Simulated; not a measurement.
```cif
data_asp
_symmetry_space_group_name_H-M 'P 1'
_symmetry_Int_Tables_number 1
_cell_length_a 4.2736
_cell_length_b 3.5388
_cell_length_c 45.6728
_cell_angle_alpha 90.000
_cell_angle_beta 90.000
_cell_angle_gamma 90.000
_cell_volume 690.73
loop_
_atom_site_label
_atom_site_type_symbol
_atom_site_fract_x
_atom_site_fract_y
_atom_site_fract_z
_atom_site_occupancy
P1 P 0.06604 0.00000 0.41923 1
As2 As 0.43551 0.50000 0.41491 1
As3 As 0.93424 0.00000 0.46954 1
P4 P 0.56421 0.50000 0.46529 1
P5 P 0.06421 0.50000 0.53471 1
As6 As 0.43424 0.00000 0.53046 1
As7 As 0.93551 0.50000 0.58509 1
P8 P 0.56604 0.00000 0.58077 1
_calc_subject 'The puckered PAs bilayer (AB) between two gates'
_calc_method 'plane-wave DFT, PBE-D3(BJ), built-in PAW (and 1 further level or step)'
_calc_program 'unnamed code'
_calc_settings_of_one_run 'cutoff 420 eV, 16×20×1 k-mesh, Fermi-Dirac occupations, smearing width 0.02585 eV, 2 layers, stack puckered PAs bilayer (AB), gates two, opposite, displacement field 0, PAW set soft 2, distance from the layer to a gate 5 Å'
_calc_cost '9 runs, 14 min in all on 4 threads of AMD EPYC 9R14 (Zen 4), shared host (the runs of this entry)'
_calc_notes 'Spin-orbit coupling is left out.'
_calc_gap_with_uncharged_gates '0.339 eV'
_calc_electrostatic_distance_between_the_gates '7.97 Å'
_calc_geometric_distance_between_the_gates '17.8 Å'
_calc_gap_at_3p62_v_nm '0.299 eV'
```

[Logs are printed without paths, hosts, clocks, repeated set-up lines and the standing remarks that a program may print on its own settings, such as how far it seeks lower states.]

[Hosts, paths, dates, database ids (printed as entryN), source tags and the programs' standing remarks are cut or masked in the printed files.]

[Maps of the electrostatic potential energy from the program leave out the sawtooth potential of an applied field or a dipole correction, so their vacuum need not be flat; planar profiles and work functions include it.]
